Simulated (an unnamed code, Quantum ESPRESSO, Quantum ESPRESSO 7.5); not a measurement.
# W chain with one bond drawn out by 0.3 Å: ballistic transmission

Aim: the zero-bias transmission with pwcond for this junction: W chain with one bond drawn out by 0.3 Å.

Method: plane-wave DFT, LDA, JTH PAW pseudopotentials (cross-check by the unnamed code with PAW datasets), in Quantum ESPRESSO 7.5.

## (1) Starting point

The cell holds 14 atoms: 14 W. Cell: a = 7.500 Å, b = 7.500 Å, c = 31.800 Å, α = 90.0°, β = 90.0°, γ = 90.0°. Regions: left lead, 7 atoms (7 W); right lead, 7 atoms (7 W). Vacuum lies along a and b. The structure is stacked along c, and the current runs across the ab planes.

## (2) SCF with pw.x

One periodic cell holds a stretch of lead, the junction and more lead; the atoms stay as built.

The input, scf.in:

```
&control
  prefix = 'scf'
  outdir = './out'
  pseudo_dir = './pseudo'
  calculation = 'scf'
  tprnfor = .true.
/
&system
  ibrav = 0
  nat = 14
  ntyp = 1
  ecutwfc = 45
  ecutrho = 360
  occupations = 'smearing'
  smearing = 'mv'
  degauss = 0.01
/
&electrons
  conv_thr = 1e-07
  mixing_beta = 0.25
  electron_maxstep = 120
  mixing_mode = 'local-TF'
/
ATOMIC_SPECIES
  W   183.8400  W.LDA_PW-JTH.UPF
CELL_PARAMETERS angstrom
  7.50000000000000 0.00000000000000 0.00000000000000
  0.00000000000000 7.50000000000000 0.00000000000000
  0.00000000000000 0.00000000000000 31.80000000000000
ATOMIC_POSITIONS crystal
  W   0.500000000000 0.500000000000 0.000000000000
  W   0.500000000000 0.500000000000 0.070754716981
  W   0.500000000000 0.500000000000 0.141509433962
  W   0.500000000000 0.500000000000 0.212264150943
  W   0.500000000000 0.500000000000 0.283018867925
  W   0.500000000000 0.500000000000 0.353773584906
  W   0.500000000000 0.500000000000 0.424528301887
  W   0.500000000000 0.500000000000 0.504716981132
  W   0.500000000000 0.500000000000 0.575471698113
  W   0.500000000000 0.500000000000 0.646226415094
  W   0.500000000000 0.500000000000 0.716981132075
  W   0.500000000000 0.500000000000 0.787735849057
  W   0.500000000000 0.500000000000 0.858490566038
  W   0.500000000000 0.500000000000 0.929245283019
K_POINTS automatic
  1 1 3 0 0 0
```

The run is started by

```
> OMP_NUM_THREADS=1 mpirun -n 4 pw.x -nk 1 -in scf.in > scf.out
```

The log of the run:

```text
Program PWSCF v.7.5 starts
[citation notice left out]

     Parallel version (MPI & OpenMP), running on       4 processor cores
     Number of MPI processes:                 4
     Threads/MPI process:                     1

     MPI processes distributed on     1 nodes
[...]
Current dimensions of program PWSCF are:
     Max number of different atomic species (ntypx) = 10
     Max number of k-points (npk) =  40000
     Max angular momentum in pseudopotentials (lmaxx) =  4
     file W.LDA_PW-JTH.UPF: wavefunction(s)  5S 6S 5P 6P 5D 0D renormalized
     Message from routine setup:
     using ibrav=0 with symmetry is DISCOURAGED, use correct ibrav instead

     R & G space division:  proc/nbgrp/npool/nimage =       4
     Subspace diagonalization in iterative solution of the eigenvalue problem:
     a serial algorithm will be used

     Parallelization info
     --------------------
     sticks:   dense  smooth     PW     G-vecs:    dense   smooth      PW
     Min        1438     719    181               348170   123061   15601
     Max        1439     720    182               348183   123070   15614
     Sum        5753    2877    725              1392699   492261   62421

     Using Slab Decomposition

     bravais-lattice index     =            0
     lattice parameter (alat)  =      14.1729  a.u.
     unit-cell volume          =   12071.0833 (a.u.)^3
     number of atoms/cell      =           14
     number of atomic types    =            1
     number of electrons       =       196.00
     number of Kohn-Sham states=          118
     kinetic-energy cutoff     =      45.0000  Ry
     charge density cutoff     =     360.0000  Ry
     scf convergence threshold =      1.0E-07
     mixing beta               =       0.2500
     number of iterations used =            8  local-TF  mixing
     Exchange-correlation= SLA PW NOGX NOGC
                           (   1   4   0   0   0   0   0)

     celldm(1)=  14.172946  celldm(2)=   0.000000  celldm(3)=   0.000000
     celldm(4)=   0.000000  celldm(5)=   0.000000  celldm(6)=   0.000000

     crystal axes: (cart. coord. in units of alat)
               a(1) = (   1.000000   0.000000   0.000000 )
               a(2) = (   0.000000   1.000000   0.000000 )
               a(3) = (   0.000000   0.000000   4.240000 )

     reciprocal axes: (cart. coord. in units 2 pi/alat)
               b(1) = (  1.000000  0.000000  0.000000 )
               b(2) = (  0.000000  1.000000  0.000000 )
               b(3) = (  0.000000  0.000000  0.235849 )

     PseudoPot. # 1 for W  read from file:
     ./pseudo/W.LDA_PW-JTH.UPF
     Pseudo is Projector augmented-wave + core cor, Zval = 14.0
     Generated using ATOMPAW code
     Shape of augmentation charge: BESSEL
     Using radial grid of 1121 points,  6 beta functions with:
                l(1) =   0
                l(2) =   0
                l(3) =   1
                l(4) =   1
                l(5) =   2
                l(6) =   2
     Q(r) pseudized with 0 coefficients

     atomic species   valence    mass     pseudopotential
     W                14.00   183.84000     W ( 1.00)

      8 Sym. Ops. (no inversion) found

   Cartesian axes

     site n.     atom                  positions (alat units)
         1        W      tau(   1) = (   0.5000000   0.5000000   0.0000000  )
         2        W      tau(   2) = (   0.5000000   0.5000000   0.3000000  )
         3        W      tau(   3) = (   0.5000000   0.5000000   0.6000000  )
         4        W      tau(   4) = (   0.5000000   0.5000000   0.9000000  )
         5        W      tau(   5) = (   0.5000000   0.5000000   1.2000000  )
         6        W      tau(   6) = (   0.5000000   0.5000000   1.5000000  )
         7        W      tau(   7) = (   0.5000000   0.5000000   1.8000000  )
         8        W      tau(   8) = (   0.5000000   0.5000000   2.1400000  )
         9        W      tau(   9) = (   0.5000000   0.5000000   2.4400000  )
        10        W      tau(  10) = (   0.5000000   0.5000000   2.7400000  )
        11        W      tau(  11) = (   0.5000000   0.5000000   3.0400000  )
        12        W      tau(  12) = (   0.5000000   0.5000000   3.3400000  )
        13        W      tau(  13) = (   0.5000000   0.5000000   3.6400000  )
        14        W      tau(  14) = (   0.5000000   0.5000000   3.9400000  )

     number of k points=     2  Marzari-Vanderbilt smearing, width (Ry)=  0.0100
                       cart. coord. in units 2pi/alat
        k(    1) = (   0.0000000   0.0000000   0.0000000), wk =   0.6666667
        k(    2) = (   0.0000000   0.0000000   0.0786164), wk =   1.3333333

     Dense  grid:  1392699 G-vectors     FFT dimensions: (  90,  90, 375)

     Smooth grid:   492261 G-vectors     FFT dimensions: (  64,  64, 270)

     Estimated max dynamical RAM per process >       1.51 GB

     Estimated total dynamical RAM >       6.03 GB

     Check: negative core charge=   -0.000003

     Initial potential from superposition of free atoms

     starting charge     195.9936, renormalised to     196.0000

     negative rho (up, down):  2.700E-06 0.000E+00
     Starting wfcs are  252 randomized atomic wfcs
     Checking if some PAW data can be deallocated...

     total cpu time spent up to now is        7.5 secs

     per-process dynamical memory:   292.9 Mb

     Self-consistent Calculation

     iteration #  1     ecut=    45.00 Ry     beta= 0.25
     Davidson diagonalization with overlap
     ethr =  1.00E-02,  avg # of iterations =  2.0

     total cpu time spent up to now is       17.6 secs

     total energy              =  -10374.98754936 Ry
     estimated scf accuracy    <       3.50832950 Ry

     iteration #  2     ecut=    45.00 Ry     beta= 0.25
[...]
total energy              =  -10374.83531716 Ry
     estimated scf accuracy    <       1.35276508 Ry

     iteration #  3     ecut=    45.00 Ry     beta= 0.25
[...]
total energy              =  -10374.63222047 Ry
     estimated scf accuracy    <       0.84718842 Ry

     iteration #  4     ecut=    45.00 Ry     beta= 0.25
[...]
total energy              =  -10374.57443811 Ry
     estimated scf accuracy    <       0.26726628 Ry

     iteration #  5     ecut=    45.00 Ry     beta= 0.25
[...]
total energy              =  -10374.58733547 Ry
     estimated scf accuracy    <       0.06031984 Ry

     iteration #  6     ecut=    45.00 Ry     beta= 0.25
[...]
c_bands:  1 eigenvalues not converged
[...]
total energy              =  -10374.58917054 Ry
     estimated scf accuracy    <       0.02930513 Ry

     iteration #  7     ecut=    45.00 Ry     beta= 0.25
[...]
total energy              =  -10374.58955105 Ry
     estimated scf accuracy    <       0.01160829 Ry

     iteration #  8     ecut=    45.00 Ry     beta= 0.25
[...]
c_bands:  1 eigenvalues not converged
[...]
total energy              =  -10374.59082417 Ry
     estimated scf accuracy    <       0.00503647 Ry

     iteration #  9     ecut=    45.00 Ry     beta= 0.25
[...]
total energy              =  -10374.59133711 Ry
     estimated scf accuracy    <       0.00205273 Ry

     iteration # 10     ecut=    45.00 Ry     beta= 0.25
[...]
total energy              =  -10374.59178892 Ry
     estimated scf accuracy    <       0.00084188 Ry

     iteration # 11     ecut=    45.00 Ry     beta= 0.25
[...]
total energy              =  -10374.59207145 Ry
     estimated scf accuracy    <       0.00018542 Ry

     iteration # 12     ecut=    45.00 Ry     beta= 0.25
[...]
total energy              =  -10374.59214143 Ry
     estimated scf accuracy    <       0.00004159 Ry

     iteration # 13     ecut=    45.00 Ry     beta= 0.25
[...]
total energy              =  -10374.59217372 Ry
     estimated scf accuracy    <       0.00001829 Ry

     iteration # 14     ecut=    45.00 Ry     beta= 0.25
[...]
total energy              =  -10374.59218705 Ry
     estimated scf accuracy    <       0.00000757 Ry

     iteration # 15     ecut=    45.00 Ry     beta= 0.25
[...]
negative rho (up, down):  1.894E-08 0.000E+00

[...]
total energy              =  -10374.59219171 Ry
     estimated scf accuracy    <       0.00000378 Ry

     iteration # 16     ecut=    45.00 Ry     beta= 0.25
[...]
negative rho (up, down):  3.587E-08 0.000E+00

[...]
total energy              =  -10374.59219248 Ry
     estimated scf accuracy    <       0.00000081 Ry

     iteration # 17     ecut=    45.00 Ry     beta= 0.25
[...]
negative rho (up, down):  3.784E-08 0.000E+00

[...]
total energy              =  -10374.59219265 Ry
     estimated scf accuracy    <       0.00000020 Ry

     iteration # 18     ecut=    45.00 Ry     beta= 0.25
[...]
negative rho (up, down):  3.470E-08 0.000E+00

[...]
End of self-consistent calculation

          k = 0.0000 0.0000 0.0000 ( 61445 PWs)   bands (ev):

   -75.5697 -75.5499 -75.5456 -75.4958 -75.4759 -75.4153 -75.3606 -75.2941
   -75.2507 -75.1747 -75.1311 -75.0865 -75.0582 -75.0395 -41.6905 -41.5539
   -41.3964 -41.0587 -40.8400 -40.3216 -40.0616 -39.8094 -39.8094 -39.7850
   -39.7850 -39.7835 -39.7835 -39.7253 -39.7253 -39.7095 -39.7095 -39.6403
   -39.6403 -39.5903 -39.5903 -39.5127 -39.5127 -39.4584 -39.4584 -39.4120
   -39.3792 -39.3792 -39.3344 -39.3344 -39.2853 -39.2853 -39.2556 -39.2556
   -39.2348 -39.2348 -39.1972 -38.5545 -38.3289 -37.8669 -37.7028 -37.5157
    -6.8117  -6.2968  -6.1690  -4.9977  -4.9977  -4.7983  -4.7983  -4.7184
    -4.6629  -4.6260  -4.6260  -4.0843  -4.0843  -3.8940  -3.8737  -3.8737
    -3.7719  -3.6718  -3.2949  -3.1493  -3.0055  -3.0010  -2.9694  -2.9694
    -2.7890  -2.7890  -2.3742  -2.3482  -2.2915  -2.2663  -2.2362  -2.2108
    -2.0051  -2.0010  -1.9825  -1.9742  -1.9402  -1.9171  -1.8744  -1.6908
    -1.6220  -1.6220  -1.5623  -1.5442  -1.4986  -1.4831  -1.4831  -1.4797
    -1.0338  -1.0207  -0.9406  -0.9280  -0.9145  -0.8145  -0.4696  -0.4616
    -0.3790  -0.3790  -0.3532  -0.3449  -0.2719  -0.2719

          k = 0.0000 0.0000 0.0786 ( 61504 PWs)   bands (ev):

   -75.5674 -75.5597 -75.5321 -75.5101 -75.4615 -75.4254 -75.3523 -75.3023
   -75.2447 -75.1786 -75.1277 -75.0887 -75.0570 -75.0398 -41.6860 -41.5727
   -41.3578 -41.1270 -40.7466 -40.4412 -39.9261 -39.8071 -39.8071 -39.7968
   -39.7968 -39.7666 -39.7666 -39.7440 -39.7440 -39.6901 -39.6901 -39.6540
   -39.6540 -39.5799 -39.5799 -39.5718 -39.5212 -39.5212 -39.4519 -39.4519
   -39.3844 -39.3844 -39.3298 -39.3298 -39.2883 -39.2883 -39.2540 -39.2540
   -39.2352 -39.2352 -39.0380 -38.6906 -38.2135 -37.9444 -37.6578 -37.5272
    -6.7583  -6.5349  -5.8125  -5.2859  -4.9866  -4.9866  -4.8458  -4.8458
    -4.5355  -4.5355  -4.2458  -4.2458  -4.0541  -3.8866  -3.8040  -3.6623
    -3.6623  -3.6097  -3.4666  -3.4166  -3.2633  -3.2633  -2.9349  -2.6573
    -2.4619  -2.4619  -2.4615  -2.3683  -2.3424  -2.3168  -2.2911  -2.2872
    -2.1911  -2.1666  -2.0827  -2.0587  -1.9928  -1.9928  -1.8429  -1.8214
    -1.6888  -1.6686  -1.6142  -1.3632  -1.3465  -1.2636  -1.1660  -1.1507
    -1.1167  -1.1167  -0.9625  -0.7990  -0.7877  -0.6849  -0.6849  -0.5839
    -0.5738  -0.5325  -0.2527  -0.2462  -0.1543  -0.0790

     the Fermi energy is    -1.6021 ev

!    total energy              =  -10374.59219276 Ry
     total all-electron energy =    -10374.592193 Ry
     estimated scf accuracy    <       0.00000007 Ry
     smearing contrib. (-TS)   =      -0.00378682 Ry
     internal energy E=F+TS    =  -10374.58840594 Ry

     The total energy is F=E-TS. E is the sum of the following terms:
     one-electron contribution =   -2564.32035557 Ry
     hartree contribution      =    1332.23931792 Ry
     xc contribution           =    -389.40042881 Ry
     ewald contribution        =    -294.12697461 Ry
     one-center paw contrib.   =   -8458.97996486 Ry

     convergence has been achieved in  18 iterations

     negative rho (up, down):  3.470E-08 0.000E+00

     Forces acting on atoms (cartesian axes, Ry/au):

     atom    1 type  1   force =     0.00000000    0.00000000    0.01710339
     atom    2 type  1   force =     0.00000000    0.00000000   -0.01528955
     atom    3 type  1   force =     0.00000000    0.00000000    0.00977569
     atom    4 type  1   force =     0.00000000    0.00000000    0.00482844
     atom    5 type  1   force =     0.00000000    0.00000000   -0.03390477
     atom    6 type  1   force =     0.00000000    0.00000000    0.09653082
     atom    7 type  1   force =     0.00000000    0.00000000   -0.00032854
     atom    8 type  1   force =     0.00000000    0.00000000    0.00031657
     atom    9 type  1   force =     0.00000000    0.00000000   -0.09642009
     atom   10 type  1   force =     0.00000000    0.00000000    0.03373879
     atom   11 type  1   force =     0.00000000    0.00000000   -0.00449870
     atom   12 type  1   force =     0.00000000    0.00000000   -0.00989067
     atom   13 type  1   force =     0.00000000    0.00000000    0.01522657
     atom   14 type  1   force =     0.00000000    0.00000000   -0.01718796

     Total force =     0.148975     Total SCF correction =     0.000651

[...]
=------------------------------------------------------------------------------=
   JOB DONE.
=------------------------------------------------------------------------------=
```

Wall time 3.2 min (4 MPI ranks of Arm Neoverse V2, shared host); peak memory 5.6 GiB.

Read from the output:

| Quantity | Value |
| --- | --- |
| free energy | -141153.5177 eV |
| Fermi energy | -1.602 eV |

The program's own clock; routines nest. Time by routine:

| routine | wall time (s) | calls |
| --- | --- | --- |
| PWSCF | 190.3 | 1 |
| electrons | 179.3 | 1 |
| c_bands | 113.5 | 18 |
| cegterg | 111.2 | 36 |
| h_psi | 57.67 | 187 |
| sum_band | 35.36 | 18 |
| fftw | 34.59 | 24082 |
| vloc_psi | 32.29 | 187 |
| newd | 21.8 | 19 |
| calbec | 18.68 | 231 |
| add_vuspsi | 12.38 | 187 |
| s_psi | 12.35 | 187 |
| h_psi:calbec | 12.33 | 187 |
| init_run | 7.39 | 1 |

The run needed 18 iterations to bring the estimated error under 1e-07 Ry; the largest force on any atom, held or free, is 2.48 eV/Å.

(Continued in part 2 of 4.)

[Logs are printed without paths, hosts, clocks, repeated set-up lines and the standing remarks that a program may print on its own settings, such as how far it seeks lower states.]

[Hosts, paths, dates, database ids (printed as entryN), source tags and the programs' standing remarks are cut or masked in the printed files.]

[Maps of the electrostatic potential energy from the unnamed code leave out the sawtooth potential of an applied field or a dipole correction, so their vacuum need not be flat; planar profiles and work functions include it.]
